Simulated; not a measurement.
## In chain started as a zigzag under tension and compression

The cell holds 2 atoms: 2 In. Its edges and angles: a = 9.000 Å, b = 7.500 Å, c = 6.987 Å, α = 90.0°, β = 90.0°, γ = 90.0°. Vacuum lies along a and b. The structure's axis is c.

* method: DFT PBE, plane waves, PAW; relaxation at a fixed period (and 2 further levels or steps)
* program: unnamed code
* settings of one run: stretch 1.3, cutoff 420 eV, 1×1×12 k-mesh, Fermi-Dirac occupations, smearing width 0.05 eV, collinear spin, starting moments 0.5 0.5 μB
* cost: 20 runs, 9.6 min in all on 4 threads of Arm Neoverse V1, shared host (the runs of this entry)
* notes: In doubt: warnings of the run leave room for a lower electronic state (in some of the runs), so energies may not be the lowest and differences between runs may mislead. The run is spin-polarised, with a total moment of 1.15 μB a cell (absolute 1.16). Values taken over the cell’s volume include its vacuum. No search over magnetic orders was made; another may lie lower.
* relaxed cell length: 5.375 Å
* conductance at period × 0.88: 3.00 G₀
* conductance at period × 1.0: 1.70 G₀
* conductance at period × 1.13: 1.51 G₀
* conductance at period × 1.3: 2.00 G₀
* absolute moment at period × 0.88: 0 μB
* absolute moment at period × 1.0: 0.372 μB
* absolute moment at period × 1.3: 1.16 μB

In these runs no moment survives at the shortest period, and one is present from a factor of 0.92 on. The conductance goes from 3.00 G₀ at the shortest period to 2.00 G₀ at the longest, while the magnetic state changes too.

[Hosts, paths, dates, database ids (printed as entryN), source tags and the programs' standing remarks are cut or masked in the printed files.]
